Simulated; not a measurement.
# CsH (rocksalt (001) film, 3 layers): band gap by G0W0 on LDA, part 2 of 2

How far does one-shot GW move the LDA gap of CsH (rocksalt (001) film, 3 layers)?

LDA, then G0W0 on it, plane waves, PAW. Known limits of the many-body steps: finite bands, screening cutoff and k mesh; no spin-orbit coupling in G0W0; screening cutoff under 40 eV in some runs.

So far. Step 3 (Bands along the symmetry lines): Over mesh and path the gap is 2.133 eV, direct, at k = (0.500, 0.000, 0.000). The program's warnings for this run: xc potential rough in thin density.

**4. G0W0 on the 4×4×1 mesh**

G0W0 replaces the xc potential by a self-energy built once from the orbitals of the start. Levels are corrected in the window of bands that the input names, at points of the mesh.

This step: G0W0 on LDA, plane waves, PAW.

Input file input.yaml:

```yaml
crystal:
  lattice:
    - [4.5085128368, 0.0, 0.0]
    - [0.0, 4.5085128368, 0.0]
    - [0.0, 0.0, 35.3]
  atoms:
    - { symbol: Cs, position: [0.0, 0.0, 0.4145162091] }
    - { symbol: H, position: [0.5, 0.5, 0.4155705441] }
    - { symbol: Cs, position: [0.5, 0.5, 0.5] }
    - { symbol: H, position: [0.0, 0.0, 0.5] }
    - { symbol: Cs, position: [0.0, 0.0, 0.5854837909] }
    - { symbol: H, position: [0.5, 0.5, 0.5844294559] }
  periodic: [true, true, false]
kpoints:
  mp_grid: { grid: [4, 4, 1] }
hamiltonian:
  xc: lda
scf:
  occupations: { method: fixed }
  convergence: { dr2_threshold: 1.0e-10 }
gw:
  n_empty_bands: 491
  ecut_chi: 45.0
  qp_bands: [v2, c2]
  qp_kpoints: band_edges
  screening: { model: contour_deformation }
```

On the command line:

```sh
> dft run input.yaml --threads 4 --pin off --max-ram 17510MiB --backend cpu --events-out ev --progress --plain --runs-dir out
```

Numbers of over 12 decimals in the logs are rounded to 6 here.

What it wrote:

```text
[...]
Crystal: 6 atoms, lattice volume = 717.532 Å³
Basis set: ecut = 420 eV, 14101 PW (Γ)
Bands: 21, of which v1, the nominal top of the filled ones, is band 15 counted from 1 (14 counted from 0)
Symmetry: 16 space group operations
[...]
k-points: 6 of 16
[...]
SCF iter   1: F=—  HF=-16562.345873 eV  |F-HF|=—  |Δ(HF+E_count)|=         —  Δρ=3.92e-3  dr2=1.18e-1  ethr=1.77e-3  ⟨swp⟩=7.3  Hψ=717  notcnv=0  defer=24
[...]
SCF iter  10: F=-16562.308100 eV  HF=-16562.308100 eV  |F-HF|=7.28e-12  |Δ(HF+E_count)|=  1.46e-10  Δρ=1.88e-8  dr2=5.64e-12  ethr=1.00e-12  ⟨swp⟩=21.3  Hψ=1083  notcnv=0
SCF 1 converged in 10 iterations: F = -16562.308100 eV  dr2 = 5.64e-12
[...]
G₀W₀ screening: q 1/6
[... further progress lines ...]
SCF converged after 10 iterations
Free energy (F): -16562.308100 eV
[...]
Internal energy: -16562.308100 eV  (E = F + TS)
E sigma→0 (E₀):  -16562.308100 eV
Fermi energy:    -3.306548 eV
[...]
--- Band table (eV; the first three rows and the last of 6) ---
  k-point 0: bands = [... 11 lower, -11.3337, -5.0409, -4.5488, -4.4119, -0.7434 (-0.7446°), -0.7314 (-0.7327°), -0.4659 (-0.4659°), 0.2638, ... 2 higher]
  k-point 1: bands = [... 11 lower, -11.3434, -4.4798, -4.1266, -3.9217, -0.6809 (-0.6810°), -0.5913 (-0.5915°), -0.1022 (-0.1035°), 0.0089 (0.0072°), ... 2 higher]
  k-point 2: bands = [... 11 lower, -11.3667, -3.7870, -3.6724, -3.3065, -1.1737, -1.1703, -0.4975, 0.0461 (0.0461°), ... 2 higher]
  k-point 5: bands = [... 11 lower, -11.5386, -4.5220, -4.4184, -4.0530, -0.2500, -0.2500, 0.5861, 0.5861, ... 2 higher]
  ° read free of the cell's end (the report's vacuum.weakly_bound_levels)
--- G₀W₀: contour deformation, 6 samples at zero and on the imaginary axis and 1 off it, 16 q-points, 491 empty bands' worth ---
  eigenvalues of the whole cell's RPA ε∞ on this k-mesh (on a slab, of 1 + 4πα/V) = 1.1837, 1.5980, 1.5980; static W/v taken at q = 0 is 0.723778
  gw.qp_kpoints: band_edges: 6 of 6 stored k-points solved, in 2 passes; an edge of the gap read off the rows below is read off those points alone
  `?` marks the rows in doubt; gw_qp.tsv's column doubts and the gw_qp event give each row's grounds
    ik  band        ε_KS         Σx   Σc(E_QP)       V_xc       Z   E_QP_lin       E_QP  E_QP is
     0    14     -4.5488   -12.9668     2.3010    -9.4510  0.7222    -5.8546    -5.7637  root
     0    15     -4.4119   -12.7464     2.1286    -9.4184  0.7252    -5.7019    -5.6113  root
     0    16     -0.7434    -1.2946    -1.3424    -3.2472  0.8770    -0.1249    -0.1332  root
     0    17     -0.7314    -1.2087    -1.3214    -3.1157  0.8800    -0.1381    -0.1457  root
     1    14     -4.1266   -13.2529     2.1493    -9.8882  0.7343    -5.4165    -5.3421  root
     1    15     -3.9217   -13.0214     1.9573    -9.8648  0.7400    -5.1910    -5.1210  root
     1    16     -0.6809    -2.5889    -2.2668    -5.8446  0.8407     0.3363     0.3080  root
     1    17     -0.5913    -2.5326    -1.9943    -5.4339  0.8445     0.3379     0.3155  root
     2    14     -3.6724   -13.6367     2.0604   -10.3608  0.7392    -4.9576    -4.8877  root
     2    15     -3.3065   -13.7391     1.9740   -10.5454  0.7480    -4.5861    -4.5262  root
     2    16     -1.1737    -3.5149    -2.8480    -7.5321  0.8223     0.0362    -0.0045  root
     2    17     -1.1703    -3.5293    -2.8335    -7.5557  0.8235     0.0656     0.0226  root
     3    14     -4.0541   -13.3914     2.1770    -9.9903  0.7335    -5.3533    -5.2781  root
     3    15     -3.7723   -13.3322     2.0366   -10.0734  0.7396    -5.0644    -4.9945  root
     3    16     -0.3723    -2.4446    -2.2372    -5.6767  0.8418     0.6521     0.6226  root
     3    17     -0.3061    -2.5721    -2.2130    -5.7713  0.8408     0.7086     0.6801  root
     4    14     -4.0674   -13.1704     2.1844    -9.7647  0.7269    -5.3719    -5.2888  root
     4    15     -3.7085   -13.3127     2.0597   -10.0282  0.7383    -5.0048    -4.9334  root
     4    16     -0.4619    -3.8665    -3.0528    -8.1677  0.8134     0.8425     0.7865  root
     4    17     -0.3953    -3.5765    -2.8718    -7.6597  0.8180     0.8681     0.8160  root
     5    14     -4.4184   -12.8369     2.3442    -9.2758  0.7127    -5.7360    -5.6353  root ?
     5    15     -4.0530   -13.0736     2.1933    -9.6493  0.7271    -5.3678    -5.2840  root
     5    16     -0.2500    -3.5994    -3.1573    -8.0529  0.8095     1.1107     1.0462  root
     5    17     -0.2500    -3.5994    -3.1573    -8.0529  0.8095     1.1107     1.0462  root
```

It took 2.6 min on 4 threads of Arm Neoverse V2, shared host; peak memory 4.8 GiB.

Numbers from this step:

```
bands summed                                    : 506
plane waves in the screening matrix             : 531
q-points in the mesh                            : 16
G0W0 gap over the corrected points              : 4.380 eV
k of the valence top                            : 0, -0.5, 0
k of the conduction bottom                      : 0, 0, 0
starting gap on the mesh                        : 2.133 eV
Z at the valence top                            : 0.7480
Z at the conduction bottom                      : 0.8800
least direct G0W0 gap over the corrected points : 4.522 eV
```

Over all 6 irreducible mesh points the G0W0 gap is 4.380 eV, from k = (0.000, -0.500, 0.000) to k = Γ. The LDA gap of this run on the mesh is 2.133 eV. Other states bound it: the two that bound the G0W0 gap lie 2.575 eV apart in LDA, so state for state the correction is 4.380 − 2.575 = +1.805 eV, while gap against gap it is 4.380 − 2.133 = +2.247 eV. The program marks 1 of the 24 corrected levels as in doubt (energies apart), neither edge state among them.

Labels follow the order of the start: v1 is the top filled band, c1 the lowest empty one; levels that stay degenerate share a row, the window can cut a multiplet, doubted levels are not marked in this list, bands outside the window were not corrected, and the list may be a part of the corrected levels. Levels before and after the correction, in eV, zero at the valence-band top of each column:

|  | conduction bottom | valence top |
| --- | --- | --- |
| Kohn-Sham | 2.13 | 0.00 |
| G0W0 | 4.38 | 0.00 |

|  | level | occupation | energy (eV) |
| --- | --- | --- | --- |
| Kohn-Sham | Γ v2 | 2 | -1.242 |
| Kohn-Sham | Γ v1 | 2 | -1.105 |
| Kohn-Sham | Γ c1 | 0 | 2.563 |
| Kohn-Sham | Γ c2 | 0 | 2.575 |
| Kohn-Sham | (0 -0.5 0) v2 | 2 | -0.366 |
| Kohn-Sham | (0 -0.5 0) v1 | 2 | 0.000 |
| Kohn-Sham | (0 -0.5 0) c1 | 0 | 2.133 |
| Kohn-Sham | (0 -0.5 0) c2 | 0 | 2.136 |
| G0W0 | Γ v2 | 2 | -1.238 |
| G0W0 | Γ v1 | 2 | -1.085 |
| G0W0 | Γ c1 | 0 | 4.393 |
| G0W0 | Γ c2 | 0 | 4.380 |
| G0W0 | (0 -0.5 0) v2 | 2 | -0.362 |
| G0W0 | (0 -0.5 0) v1 | 2 | 0.000 |
| G0W0 | (0 -0.5 0) c1 | 0 | 4.522 |
| G0W0 | (0 -0.5 0) c2 | 0 | 4.549 |

The parts of the quasiparticle energy for the two states that bound the G0W0 gap, in eV on the run's own scale (QP = start + Σx + Σc − Vxc, with Σc at the quasiparticle energy):

| edge | k | band | start | Σx | Σc | Vxc | Z | QP |
| --- | --- | --- | --- | --- | --- | --- | --- | --- |
| valence top | (0.000, -0.500, 0.000) | 15 | −3.307 | −13.739 | 1.974 | −10.545 | 0.748 | −4.526 |
| conduction bottom | Γ | 17 | −0.731 | −1.209 | −1.321 | −3.116 | 0.880 | −0.146 |

**5. Spin-orbit coupling in LDA**

This run has two-component orbitals with spin-orbit coupling.

This step: DFT, LDA with spin-orbit coupling, plane waves, PAW.

input.yaml, the sections that differ from step 4:

```yaml
kpoints:
  mp_grid: { grid: [4, 4, 1] }
  band_path:
    path: [[0.0, 0.0, 0.0], [0.5, 0.0, 0.0], [0.5, 0.5, 0.0], [0.0, 0.5, 0.0]]
    npoints: 1
scf:
  occupations: { method: fixed }
  n_extra_bands: 12
magnetization:
  noncollinear: true
  spin_orbit: true
output:
  eigenvalues: true
  forces: true
  stress: true
  write_density: true
  write_potential: true
  elf: true
  volumetric_format: npy
# crystal, hamiltonian: as in step 4
# gw: removed
```

What it wrote:

```text
[...]
non-collinear run that drives no moment, with spin-orbit: no starting moment large enough to seed its density (crystal.atoms[].spin), no starting occupations that ask for one, no magnetisation constraint and no magnetic field, so the semilocal B_xc is pinned to zero
Crystal: 6 atoms, lattice volume = 717.532 Å³
Basis set: ecut = 420 eV, 14101 PW (Γ)
Bands: 42, of which v1, the nominal top of the filled ones, is band 30 counted from 1 (29 counted from 0)
Symmetry: 16 space group operations + 16 with time reversal
[...]
k-points: 6 of 16
Projection manifold: j_resolved (fully-relativistic pseudo-atomic orbitals)
[...]
SCF iter   1: F=—  HF=-16577.328406 eV  |F-HF|=—  |Δ(HF+E_count)|=         —  Δρ=2.19e-2  dr2=6.99e0  dr2_m=0.00e0 (ungated)  ethr=3.10e-3  |M|=0.00e0 ∫|m|=0.00e0 μB  |m|>n=0.0e0 m-floor=0.0e0 τ_xc=0.0e0  β_m=0.30  ⟨swp⟩=9.2  Hψ=690  notcnv=0  defer=50
[...]
spin=Noncollinear: Resta preconditioning applied to the charge; magnetization (m_x, m_y, m_z) channels mix plain (no charge-response kernel on spin).
SCF iter   2: F=—  HF=-16575.339879 eV  |F-HF|=—  |Δ(HF+E_count)|=    1.99e0  Δρ=1.07e-2  dr2=2.02e0  dr2_m=0.00e0 (ungated)  ethr=3.10e-3  |M|=0.00e0 ∫|m|=0.00e0 μB  |m|>n=0.0e0 m-floor=0.0e0 τ_xc=0.0e0  β_m=0.47  ⟨swp⟩=5.0  Hψ=278  notcnv=0  defer=48
[...]
SCF iter   8: F=-16574.615813 eV  HF=-16574.615813 eV  |F-HF|=1.67e-8  |Δ(HF+E_count)|=   1.14e-7  Δρ=1.72e-6  dr2=4.33e-8  dr2_m=0.00e0 (ungated)  ethr=3.33e-10  |M|=0.00e0 ∫|m|=0.00e0 μB  |m|>n=0.0e0 m-floor=0.0e0 τ_xc=0.0e0  ⟨swp⟩=45.5  Hψ=1912  notcnv=0
SCF 1 converged in 8 iterations: F = -16574.615813 eV  dr2 = 4.33e-8
[...]
SCF converged after 8 iterations
Magnetization: |M| = 0.0000 μB,  M = (+0.0000, +0.0000, +0.0000) μB
Absolute magnetization: 0.0000 μB (∫|m|)
  site 0: m = (+0.0000, +0.0000, +0.0000) μB, |m| = 0.0000 μB  (R = 1.24 Å)
  site 1: m = (+0.0000, +0.0000, +0.0000) μB, |m| = 0.0000 μB  (R = 1.23 Å)
  site 2: m = (+0.0000, +0.0000, +0.0000) μB, |m| = 0.0000 μB  (R = 1.23 Å)
  site 3: m = (+0.0000, +0.0000, +0.0000) μB, |m| = 0.0000 μB  (R = 1.24 Å)
  site 4: m = (+0.0000, +0.0000, +0.0000) μB, |m| = 0.0000 μB  (R = 1.24 Å)
  site 5: m = (+0.0000, +0.0000, +0.0000) μB, |m| = 0.0000 μB  (R = 1.23 Å)
Free energy (F): -16574.615813 eV
[...]
Internal energy: -16574.615813 eV  (E = F + TS)
E sigma→0 (E₀):  -16574.615813 eV
Fermi energy:    -3.307683 eV
[...]
--- Forces (eV/Å), atoms counted from 1 ---
  atom   1  Cs     0.00000000     0.00000000     0.00218205
  atom   2  H      0.00000000     0.00000000    -0.00193119
  atom   3  Cs     0.00000000     0.00000000     0.00000000
  atom   4  H     -0.00000000     0.00000000     0.00000000
  atom   5  Cs     0.00000000     0.00000000    -0.00218205
  atom   6  H      0.00000000     0.00000000     0.00193119
  max |Σ_I F_I| component: 6.29e-29 eV/Å
--- 2D stress c σ (N/m, compression-positive) ---
       -1.510033       0.000000       0.000000
        0.000000      -1.510033       0.000000
        0.000000       0.000000       0.000000
  P = ½ c Tr σ = -1.5100 N/m
--- Band table (eV; the first three rows and the last of 6) ---
  k-point 0: bands = [... 26 lower, -4.5505, -4.5505, -4.4123, -4.4123, -0.7458 (-0.7470°), -0.7458 (-0.7470°), -0.7343 (-0.7356°), -0.7343 (-0.7356°), ... 8 higher]
  k-point 1: bands = [... 26 lower, -4.1283, -4.1283, -3.9221, -3.9221, -0.6843 (-0.6844°), -0.6843 (-0.6844°), -0.5922 (-0.5924°), -0.5922 (-0.5924°), ... 8 higher]
  k-point 2: bands = [... 26 lower, -3.6738, -3.6738, -3.3077, -3.3077, -1.1763, -1.1763, -1.1686, -1.1686, ... 8 higher]
  k-point 5: bands = [... 26 lower, -4.4211, -4.4211, -4.0559, -4.0559, -0.2678, -0.2678, -0.2361, -0.2361, ... 8 higher]
  ° read free of the cell's end (the report's vacuum.weakly_bound_levels)
```

It took 27 s on 4 threads; peak memory 2.2 GiB.

This step gave:

* gap: 2.131 eV
* valence top at: X
* conduction bottom at: X
* least direct gap: 2.131 eV
* cell height: 35.3 Å
* thickness between outer atoms: 6.035 Å
* ionisation potential (top face): 3.308 eV
* electron affinity (top face): 1.176 eV

Over mesh and listed points the gap is 2.131 eV, direct, at k = (0.500, 0.000, 0.000). LDA+SOC against LDA: 2.131 − 2.133 = −0.002 eV, with the same mesh, set of files (read in its fully relativistic form for the spin-orbit run) and cutoff, and both edges at the same k points. The spin-orbit run sees mesh and listed points alone, so its gap is an upper bound: the coupling can move an edge off these points, and the change over the zone, its sign included where it is small, is not known.

**6. Side by side**

Each gap is the least one over the points named; times are wall times on shared hosts, not benchmarks. A G0W0 time includes the run's own self-consistent start. Runs with listed points see these and the mesh alone, so an edge that moves elsewhere is missed. Rows marked * are further runs, not shown as steps, whose inputs differ from the G0W0 step on the same start in the columns given; solver thresholds can differ too. Symmetry makes (0.500, 0.000, 0.000) and (0.000, -0.500, 0.000) one point.

| level | mesh | files, cutoff | bands summed, screening | points | gap (eV) | valence top | conduction bottom | least direct gap (eV) | time |
| --- | --- | --- | --- | --- | --- | --- | --- | --- | --- |
| LDA | 4×4×1 | soft_2 PAW, 420 eV | - | mesh and path | 2.133 | (0.500, 0.000, 0.000) | (0.500, 0.000, 0.000) | 2.133 | 7.2 s |
| LDA+SOC | 4×4×1 | soft_2 PAW, 420 eV | - | mesh and listed points | 2.131 | (0.500, 0.000, 0.000) | (0.500, 0.000, 0.000) | 2.131 | 27 s |
| G0W0@LDA* | 4×4×1 | soft_2 PAW, 420 eV | 218, 25 eV | all 6 irreducible mesh points | 4.242 | (0.000, -0.500, 0.000) | Γ | 4.460 | 44 s |
| G0W0@LDA | 4×4×1 | soft_2 PAW, 420 eV | 506, 45 eV | all 6 irreducible mesh points | 4.380 | (0.000, -0.500, 0.000) | Γ | 4.522 | 2.6 min |

**7. What came out**

```json
{"LDA gap over mesh and path": "2.133 eV, direct, at k = (0.500, 0.000, 0.000)", "G0W0@LDA gap over all 6 irreducible mesh points": "4.380 eV, from k = (0.000, -0.500, 0.000) to k = Γ", "LDA+SOC gap over mesh and listed points": "2.131 eV", "GW settings": "4×4×1 mesh, 491 empty bands, screening to 45 eV", "known limits": "finite bands, screening cutoff and k mesh; no spin-orbit coupling in G0W0; screening cutoff under 40 eV in some runs"}
```

In words: Over all 6 irreducible mesh points the G0W0 gap is 4.380 eV, from k = (0.000, -0.500, 0.000) to k = Γ. The LDA gap of this run on the mesh is 2.133 eV. Other states bound it: the two that bound the G0W0 gap lie 2.575 eV apart in LDA, so state for state the correction is 4.380 − 2.575 = +1.805 eV, while gap against gap it is 4.380 − 2.133 = +2.247 eV. The valence state moves by −4.526 − (−3.307) = −1.219 eV and the conduction state by −0.146 − (−0.731) = +0.585 eV, on the run's own scale; with 218 bands the edge states move by −1.058 and +0.609 eV, so the split between the edges depends on the bands and cutoff. Both edges that LDA shows over mesh and path lie at k points where levels were corrected. G0W0 has the conduction bottom at another k point than that. Levels at other points were not corrected, so a lower G0W0 gap elsewhere in the zone is not ruled out. From 218 bands and 25 eV to 506 bands and 45 eV the gap moves by 4.380 − 4.242 = +0.138 eV; bands and screening cutoff rise together, so their parts are not told apart. Two runs can't test a law of convergence, so the limit is not known. LDA+SOC against LDA: 2.131 − 2.133 = −0.002 eV, with the same mesh, set of files (read in its fully relativistic form for the spin-orbit run) and cutoff, and both edges at the same k points. The spin-orbit run sees mesh and listed points alone, so its gap is an upper bound: the coupling can move an edge off these points, and the change over the zone, its sign included where it is small, is not known. What spin-orbit coupling does to the G0W0 levels was not computed, so no sum with the G0W0 gap is formed. For the G0W0 step: the program marks 1 of the 24 corrected levels as in doubt (energies apart), neither edge state among them. The G0W0 runs are scalar-relativistic. No pair of G0W0 runs that differ in the mesh alone is shown (4×4×1 is a supercell whose nearest images lie 18 Å apart), so the error from the mesh is not known here. G0W0 is shown with one set of atomic data (soft_2 PAW), so the error from the files is not known here. A screening cutoff under 40 eV is crude: G0W0@LDA with 218 bands at 25 eV.

[Paths, hosts, dates, memory and timing lines, banners, echoed tables and standing remarks are left out of the program output.]

[Logs are printed without paths, hosts, clocks, repeated set-up lines and the standing remarks that a program may print on its own settings, such as how far it seeks lower states.]

[Runs of the session that timed out or met a known fault of the program may be left out.]

[Cells called generated may have been cut or substituted from an entry of the Crystallography Open Database or the Materials Project.]

[Hosts, paths, dates, database ids (printed as entryN), source tags and the programs' standing remarks are cut or masked in the printed files.]
